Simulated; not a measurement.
## Lattice dynamics of NaNF6 (built on the sites of a database entry of NaSbF6)

Aim: the phonons of NaNF6 (built on the sites of a database entry of NaSbF6) at a cell relaxed beforehand at this level. After the zone centre comes a 2×2×2 q mesh on a 6×6×6 k mesh.

Program: an electronic-structure code. Level of theory: DFT PBEsol, scalar-relativistic, plane waves, PAW. Results are calculated unless marked as measured.

The structure was built from a prototype and need not be the compound's stable phase.

## Step 1: Starting point

It takes space group Fm-3m (No. 225, cubic). The conventional cell has a = 7.777 Å, b = 7.777 Å, c = 7.777 Å, α = 90.00°, β = 90.00°, γ = 90.00°. Na has 6 F at 2.33 Å nearest. Nearest to N lie 6 F at 1.55 Å. Nearest to F lie 1 N at 1.55 Å and 1 Na at 2.33 Å. Farther neighbours and most contacts between anions are not listed.

## Step 2: Modes at Γ

The cell comes from relaxations at this level that are not shown. The zone centre comes first: it holds the modes that light can see, as far as symmetry allows. The response to a homogeneous field gives the Born charges and the dielectric tensor.

Contents of input.yaml:

```yaml
crystal:
  lattice:
    - [0.0, 3.8883187031, 3.8883187031]
    - [3.8883187031, 0.0, 3.8883187031]
    - [3.8883187031, 3.8883187031, 0.0]
  atoms:
    - { symbol: Na, position: [0.5, 0.5, 0.5] }
    - { symbol: "N", position: [0.0, 0.0, 0.0] }
    - { symbol: F, position: [0.8001369953, 0.1998630047, 0.1998630047] }
    - { symbol: F, position: [0.1998630047, 0.8001369953, 0.1998630047] }
    - { symbol: F, position: [0.1998630047, 0.8001369953, 0.8001369953] }
    - { symbol: F, position: [0.8001369953, 0.1998630047, 0.8001369953] }
    - { symbol: F, position: [0.1998630047, 0.1998630047, 0.8001369953] }
    - { symbol: F, position: [0.8001369953, 0.8001369953, 0.1998630047] }
kpoints:
  mp_grid: { grid: [6, 6, 6] }
hamiltonian:
  xc: pbesol
scf:
  occupations: { method: fixed }
output:
  eigenvalues: true
phonons:
  method: dfpt
  dielectric: true
  rigid_motions: translations
```

Started as:

```sh
dft run input.yaml --threads 8 --pin off --max-ram 14336MiB --backend cpu --events-out ev --progress --plain --runs-dir out
```

Numbers of over 12 decimals in the logs are rounded to 6 here.

What it wrote:

```text
Engine: dft, aarch64-unknown-linux-gnu
Pseudopotentials: kind: paw
Pseudopotential: Na, paw, valence charge 9, recommended cutoff 420 eV (normal), Na.paw
Pseudopotential: N, paw, valence charge 5, recommended cutoff 420 eV (normal), N.paw
Pseudopotential: F, paw, valence charge 7, recommended cutoff 420 eV (normal), F.paw
Functional definition: PBEsol
  exchange = pbesol_x
  correlation = pbesol_c
Crystal: 8 atoms, lattice volume = 117.575 Å³
Basis set: ecut = 420 eV, 2277 PW (Γ), exchange–correlation on 80×80×80 points (8 copies of the dense FFT grid, shifted against one another)
Bands: 36, of which v1, the nominal top of the filled ones, is band 28 counted from 1 (27 counted from 0)
Symmetry: 48 space group operations
k-points: 68 of 216 (irreducible under 2 space group operations, time reversal used)
Non-local potential: Na, projectors of the file, l = 0: 3, l = 1: 2, l = 2: 1
Non-local potential: N, projectors of the file, l = 0: 2, l = 1: 2, l = 2: 1
Non-local potential: F, projectors of the file, l = 0: 2, l = 1: 2, l = 2: 1
PAW form: soft (Blöchl's): semilocal exchange-correlation on the pseudo side does not see the compensation charge
PAW frozen core: Na, regenerated for the run's functional, and the local potential with it (the file was generated under x = pbe(κ = 0.804, μ = 0.219515), c = pbe(β = 0.066725))
PAW frozen core: N, regenerated for the run's functional, and the local potential with it (the file was generated under x = pbe(κ = 0.804, μ = 0.219515), c = pbe(β = 0.066725))
PAW frozen core: F, regenerated for the run's functional, and the local potential with it (the file was generated under x = pbe(κ = 0.804, μ = 0.219515), c = pbe(β = 0.066725))
PAW one-centre angular grid: Na, 110 points (default); XC on 64 Gauss nodes
PAW one-centre angular grid: N, 110 points (default); XC on 64 Gauss nodes
PAW one-centre angular grid: F, 110 points (default); XC on 64 Gauss nodes
Initial density: superposition of atomic densities (neutral atoms: chi_scale 0, normalization atom), corrected by the library's trained network
Initial wavefunctions: pseudopotential atomic-orbital guess
Functional: x = pbesol(κ = 0.804, μ = 0.123457), c = pbesol(β = 0.046)
SCF iter   1: F=—  HF=-6645.604632 eV  |F-HF|=—  |Δ(HF+E_count)|=         —  Δρ=9.05e-3  dr2=3.63e-2  ethr=1.77e-3  ⟨swp⟩=4.0  Hψ=8976  notcnv=0  defer=277
preconditioner: auto → Resta (q_TF=auto, 2.411 Å⁻¹)  ε∞=3.1  [insulator: Δε(μ)=1.841 eV  Ē_g=17.308 eV  n_scr=26 (ndim 8)  ℏωp=25.2 eV  f_vac=0.362  ε∞_Penn≈3.1]
SCF iter   2: F=—  HF=-6645.595308 eV  |F-HF|=—  |Δ(HF+E_count)|=   9.32e-3  Δρ=3.16e-3  dr2=4.33e-3  ethr=6.48e-5  ⟨swp⟩=2.9  Hψ=4945  notcnv=0  defer=397
SCF iter   3: F=—  HF=-6645.595514 eV  |F-HF|=—  |Δ(HF+E_count)|=   2.07e-4  Δρ=1.12e-3  dr2=1.48e-3  ethr=7.73e-6  ⟨swp⟩=3.0  Hψ=3629  notcnv=0  defer=400
SCF iter   4: F=—  HF=-6645.595351 eV  |F-HF|=—  |Δ(HF+E_count)|=   1.64e-4  Δρ=4.71e-4  dr2=1.77e-4  ethr=2.65e-6  ⟨swp⟩=2.1  Hψ=3288  notcnv=0  defer=400
SCF iter   5: F=—  HF=-6645.595431 eV  |F-HF|=—  |Δ(HF+E_count)|=   8.06e-5  Δρ=8.39e-5  dr2=1.55e-5  ethr=3.16e-7  ⟨swp⟩=2.1  Hψ=3039  notcnv=0  defer=272
SCF iter   6: F=—  HF=-6645.595448 eV  |F-HF|=—  |Δ(HF+E_count)|=   1.71e-5  Δρ=2.07e-5  dr2=1.18e-6  ethr=2.77e-8  ⟨swp⟩=2.1  Hψ=2854  notcnv=0  defer=272
SCF iter   7: F=—  HF=-6645.595447 eV  |F-HF|=—  |Δ(HF+E_count)|=   1.56e-6  Δρ=5.28e-6  dr2=4.09e-8  ethr=2.10e-9  ⟨swp⟩=2.1  Hψ=2965  notcnv=0  defer=266
SCF iter   8: F=—  HF=-6645.595447 eV  |F-HF|=—  |Δ(HF+E_count)|=   3.95e-8  Δρ=3.36e-6  dr2=5.29e-9  ethr=7.30e-11  ⟨swp⟩=2.0  Hψ=3934  notcnv=0  defer=266
SCF iter   9: F=—  HF=-6645.595447 eV  |F-HF|=—  |Δ(HF+E_count)|=  4.73e-11  Δρ=4.38e-7  dr2=1.03e-10  ethr=9.44e-12  ⟨swp⟩=2.0  Hψ=3617  notcnv=0  defer=266
SCF iter  10: F=-6645.595447 eV  HF=-6645.595447 eV  |F-HF|=1.82e-12  |Δ(HF+E_count)|=  3.30e-10  Δρ=1.35e-7  dr2=1.26e-11  ethr=1.00e-12  ⟨swp⟩=10.9  Hψ=13030  notcnv=0
SCF 1 converged in 10 iterations: F = -6645.595447 eV  dr2 = 1.26e-11
  greatest PAW one-centre occupation: 0.999 electrons in one spin orbital (limit 2), on the Na atom at site 0 (counted from 0), in its partial waves of l = 0
NSCF: frozen V_eff on 3 k-points
DFPT response loops at Γ: preconditioner auto → none (the input reference at scf.mixing.eps_inf says where Resta's filter doesn't serve); β = 0.50; Broyden in place of MSR1
── the response to a field inside a basis, on 6×6×6 k-points: an SCF that follows is theirs, and a resumed run solves both again ──
Bands: 29, of which v1, the nominal top of the filled ones, is band 28 counted from 1 (27 counted from 0)
k-points: 28 of 216 (irreducible under 12 space group operations)
Initial density: handed on by an earlier stage of this run
Initial wavefunctions: pseudopotential atomic-orbital guess (no wavefunctions were taken with the density)
Eigensolver: Dense (28 Hₖ)
SCF iter   1: F=—  HF=-6645.551640 eV  |F-HF|=—  |Δ(HF+E_count)|=         —  Δρ=5.13e-4  dr2=7.48e-5  ethr=1.00e-1
preconditioner: auto → Resta (q_TF=auto, 2.411 Å⁻¹)  ε∞=5.8  [insulator: Δε(μ)=1.919 eV  Ē_g=11.474 eV  n_scr=26 (ndim 8)  ℏωp=25.2 eV  f_vac=0.367  ε∞_Penn≈5.8]
SCF iter   2: F=—  HF=-6645.551623 eV  |F-HF|=—  |Δ(HF+E_count)|=   1.76e-5  Δρ=1.81e-4  dr2=1.39e-5  ethr=1.34e-7
SCF iter   3: F=—  HF=-6645.551625 eV  |F-HF|=—  |Δ(HF+E_count)|=   2.13e-6  Δρ=8.04e-5  dr2=4.49e-6  ethr=2.47e-8
SCF iter   4: F=—  HF=-6645.551625 eV  |F-HF|=—  |Δ(HF+E_count)|=   1.90e-7  Δρ=2.74e-5  dr2=8.35e-7  ethr=8.02e-9
SCF iter   5: F=-6645.551625 eV  HF=-6645.551625 eV  |F-HF|=7.36e-9  |Δ(HF+E_count)|=   1.04e-7  Δρ=6.05e-6  dr2=6.42e-8  ethr=1.49e-9
SCF 1 converged in 5 iterations: F = -6645.551625 eV  dr2 = 6.42e-8
DFPT response loops at Γ: mixed as the last ones told, above
SCF converged after 10 iterations
Free energy (F): -6645.595447 eV
Harris-Foulkes:  -6645.595447 eV  (|F-HF|=1.82e-12)
Internal energy: -6645.595447 eV  (E = F + TS)
E sigma→0 (E₀):  -6645.595447 eV
Fermi energy:    -1.940783 eV
--- Per-component energies (eV) ---
  E_band       = -696.487421
  E_kinetic    = 1469.488990
  E_local      = -6559.243350  (includes V_loc(G=0)·N_el)
  E_nonlocal   = 603.261560
  E_hartree    = 2480.011806
  E_xc         = -562.385828
  E_vxc        = -724.345231  (∫ρ·V_xc dr)
  E_paw        = -1531.881991  (= ΣΔE_a)
  E_vpaw       = -445.685810  (= ΣTr[D̂ρ^β])
  E_aug_tail   = 0.012567  (compensation charges beyond the density's cutoff)
  E_ewald      = -2545.196648
  E_core_change = 0.337448  (= ΣΔE_core)
  E_smearing   = -0.000000  (= −TS)
  E_closure    = 0.000000  (closes the sum)
  Σ components = -6645.595447   (vs F -6645.595447, Δ=0.00e0)
--- Band table (eV; the first three rows and the last of 68) ---
  k-point 0: bands = [... 24 lower, -2.9917, -1.9408, -1.9408, -1.9408, -0.0626, 3.6983, 3.6983, 3.6983, ... 4 higher]
  k-point 1: bands = [... 24 lower, -2.9760, -1.9739, -1.9739, -1.9596, 0.0698, 3.6039, 3.7580, 3.7580, ... 4 higher]
  k-point 2: bands = [... 24 lower, -2.9431, -2.0373, -2.0373, -1.9988, 0.3337, 3.4077, 3.8761, 3.8761, ... 4 higher]
  k-point 67: bands = [... 24 lower, -3.0357, -2.1781, -2.1781, -1.9448, 0.5243, 3.8220, 3.8220, 3.9189, ... 4 higher]
--- Phonons (Γ-DFPT): 4 representative perturbations + reference, on 68 of 216 k-points (Σ response iterations 16) ---
  k mesh reduced under 2 symmetry operations, with k and −k counted as one. Each operation leaves every solved perturbation unchanged. A smaller set is not considered because the run solves the response to a homogeneous field
  ASR residual: 2.312e-4 → 0.000e0 eV/Å²; symmetrization residual: 4.090e-6 eV/Å²
  ASR residual per site (eV/Å²): 2.31e-4 1.75e-5 1.26e-4 1.26e-4 1.26e-4 1.26e-4 1.26e-4 1.26e-4
  Γ frequencies (cm⁻¹): -69.87 -69.87 -69.87 0.00 0.00 0.00 105.37 105.37 105.37 308.18 308.18 308.18 322.01 322.01 346.72 346.72 346.72 465.17 465.17 465.17 617.17 691.24 691.24 691.24
  ε∞ (high-frequency dielectric tensor):
        1.929260    -0.000000     0.000000
       -0.000000     1.929260     0.000000
        0.000000     0.000000     1.929260
  softest optical mode at Γ: -69.87 cm⁻¹; the repairs (sum rule, projections) moved no ω² at Γ by more than (2.15 cm⁻¹)²
  Born effective charges Z* (e; rows j = field, columns β = displacement):
    site 0:
         1.29186    0.00000   -0.00000
        -0.00000    1.29186   -0.00000
         0.00000    0.00000    1.29186
    site 1:
         3.35143   -0.00000    0.00000
         0.00000    3.35143   -0.00000
        -0.00000    0.00000    3.35143
    site 2:
        -1.60370   -0.00000    0.00000
        -0.00000   -0.35897   -0.00000
         0.00000    0.00000   -0.35897
    site 3:
        -0.35897    0.00000   -0.00000
         0.00000   -1.60370   -0.00000
         0.00000    0.00000   -0.35897
    site 4:
        -1.60370   -0.00000   -0.00000
        -0.00000   -0.35897   -0.00000
         0.00000    0.00000   -0.35897
    site 5:
        -0.35897    0.00000   -0.00000
         0.00000   -1.60370    0.00000
         0.00000   -0.00000   -0.35897
    site 6:
        -0.35897   -0.00000    0.00000
        -0.00000   -0.35897    0.00000
         0.00000   -0.00000   -1.60370
    site 7:
        -0.35897   -0.00000    0.00000
         0.00000   -0.35897    0.00000
        -0.00000    0.00000   -1.60370
  Z* charge neutrality: 3.142e-3 e pre-enforcement
  solved inside a basis spanned on kpoints, on 6×6×6 k-points, its susceptibility summed on 10×10×10: ε∞ is read to err by 3.2e-3, Z* by 1.1e-2 e (field_mesh: kpoints solves on kpoints); Z* is corrected for what the basis lacks
  optical modes at Γ without the LO–TO term, one row a degenerate level:
      ω (cm⁻¹)  modes    IR ((D/Å)²/amu)
        -69.87      3             0.0000
        105.37      3            17.0991
        308.18      3             0.0000
        322.01      2             0.0000
        346.72      3            33.8298
        465.17      3             0.0000
        617.17      1             0.0000
        691.24      3            30.2127
  optical modes at Γ + LO–TO along q̂ = [1.0000, 0.0000, 0.0000]:
      ω (cm⁻¹)  modes    IR ((D/Å)²/amu)
        -69.87      3             0.0000
        105.37      2            11.3994
        182.07      1             0.8527
        308.18      3             0.0000
        322.01      2             0.0000
[...]
optical modes at Γ + LO–TO along q̂ = [0.0000, 1.0000, 0.0000]:
      ω (cm⁻¹)  modes    IR ((D/Å)²/amu)
[...]
783.46      1            18.6508
  optical modes at Γ + LO–TO along q̂ = [0.0000, 0.0000, 1.0000]:
      ω (cm⁻¹)  modes    IR ((D/Å)²/amu)
        -69.87      3             0.0000
        105.37      2            11.3994
        182.07      1             0.8527
        308.18      3             0.0000
        322.01      2             0.0000
        346.72      2            22.5532
        465.17      3             0.0000
        465.28      1             7.5437
        617.17      1             0.0000
        691.24      2            20.1418
        783.46      1            18.6508
```

Run time: 45 s. Hardware: 8 threads of Arm Neoverse V2, shared host; peak memory 1.4 GiB.

This step gave:

```yaml
gap_on_the_k_mesh: 1.878 eV
volume_per_atom: 14.70 Å³
sum_rule_residual_before_enforcement: 2.31e-4 eV/Å²
miss_of_the_charge_sum_rule: 0.003142 e
estimated_error_of_the_dielectric_tensor: 0.003227
estimated_error_of_the_born_charges: 0.01135 e
point_group: m-3m
highest_optical_mode_at_the_zone_centre_no_lo_to_term: 691.2 cm⁻¹
lowest_optical_zone_centre_mode: -69.87 cm⁻¹
mean_high_frequency_dielectric_constant: 1.929
largest_born_charge_third_of_the_trace: 3.351 e
top_of_the_zone_centre_spectrum_with_the_field: 783.5 cm⁻¹
```

Without the LO-TO term. Patterns of degenerate modes are one choice out of their space. Modes at Γ, with each element's share of the kinetic energy (negative means imaginary):

```
mode  frequency (cm⁻¹)  symmetry  Na %  N %  F %
   1             -69.9       T1g     0    0  100
   2             -69.9       T1g     0    0  100
   3             -69.9       T1g     0    0  100
   4               0.0  acoustic    15    9   76
   5               0.0  acoustic    15    9   75
   6               0.0  acoustic    15    9   75
   7             105.4       T1u    81    0   19
   8             105.4       T1u    81    0   19
   9             105.4       T1u    81    0   19
  10             308.2       T2u     0    0  100
  11             308.2       T2u     0    0  100
  12             308.2       T2u     0    0  100
  13             322.0        Eg     0    0  100
  14             322.0        Eg     0    0  100
  15             346.7       T1u     3   22   75
  16             346.7       T1u     3   22   75
  17             346.7       T1u     3   22   75
  18             465.2       T2g     0    0  100
  19             465.2       T2g     0    0  100
  20             465.2       T2g     0    0  100
  21             617.2       A1g     0    0  100
  22             691.2       T1u     1   69   30
  23             691.2       T1u     1   69   30
  24             691.2       T1u     1   69   30
```

Displacements in mode 3 (-69.9 cm⁻¹), the largest set to 1:
```
Na1  0.00  0.00  0.00
N2   0.00  0.00  0.00
F3   0.00 -1.00  0.74
F4   1.00  0.00 -0.83
F5   0.00  1.00 -0.74
F6  -1.00  0.00  0.83
F7  -0.74  0.83  0.00
F8   0.74 -0.83  0.00
```

Displacements in mode 12 (308.2 cm⁻¹), the largest set to 1:
```
Na1  0.00  0.00  0.00
N2   0.00  0.00  0.00
F3   0.00 -1.00 -0.13
F4  -0.09  0.00  0.13
F5   0.00 -1.00 -0.13
F6  -0.09  0.00  0.13
F7   0.09  1.00  0.00
F8   0.09  1.00  0.00
```

Optical modes at the zone centre, without and with the macroscopic field of the longitudinal modes; each column is sorted by frequency, so a row need not hold one and the same mode. Modes with and without the field, by row:

```
rank among optical modes  no field (cm⁻¹)  q along (1, 0, 0) (cm⁻¹)
                       1            -69.9                     -69.9
                       2            -69.9                     -69.9
                       3            -69.9                     -69.9
                       4            105.4                     105.4
                       5            105.4                     105.4
                       6            105.4                     182.1
                       7            308.2                     308.2
                       8            308.2                     308.2
                       9            308.2                     308.2
                      10              322                       322
                      11              322                       322
                      12            346.7                     346.7
                      13            346.7                     346.7
                      14            346.7                     465.2
                      15            465.2                     465.2
                      16            465.2                     465.2
                      17            465.2                     465.3
                      18            617.2                     617.2
                      19            691.2                     691.2
                      20            691.2                     691.2
                      21            691.2                     783.5
```

Born charge (rows field, columns displacement) (e), principal values of the symmetric part by kind of site:

```
atom  atoms with these values    low  middle   high   mean
 Na1                        1   1.29    1.29   1.29   1.29
  N2                        1   3.35    3.35   3.35   3.35
  F3                        6  -1.60   -0.36  -0.36  -0.77
```

In full for Na1:

```
1.29 0.00 0.00
0.00 1.29 0.00
0.00 0.00 1.29
```

High-frequency dielectric tensor:

```
1.93 0.00 0.00
0.00 1.93 0.00
0.00 0.00 1.93
```

Transverse modes; imaginary modes are left out. Lines of the infrared spectrum (strongest = 100):

```
position (cm⁻¹)  label  relative intensity
            105    T1u                  51
            308    T2u                 0.0
            322     Eg                 0.0
            347    T1u                 100
            465    T2g                 0.0
            617    A1g                 0.0
            691    T1u                  89
```

Before it was imposed, the acoustic sum rule was missed by 2.3e-4 eV/Å² and the charge sum rule by 0.0031 e. Small misses are needed for a sound result but don't prove that mesh and cutoff are converged. The lowest optical mode is imaginary, 69.9i cm⁻¹, so the energy falls along it.

(Part 1 of 2 ends here.)

[Logs are printed without paths, hosts, clocks, repeated set-up lines and the standing remarks that a program may print on its own settings, such as how far it seeks lower states.]

[Hosts, paths, dates, database ids (printed as entryN), source tags and the programs' standing remarks are cut or masked in the printed files.]
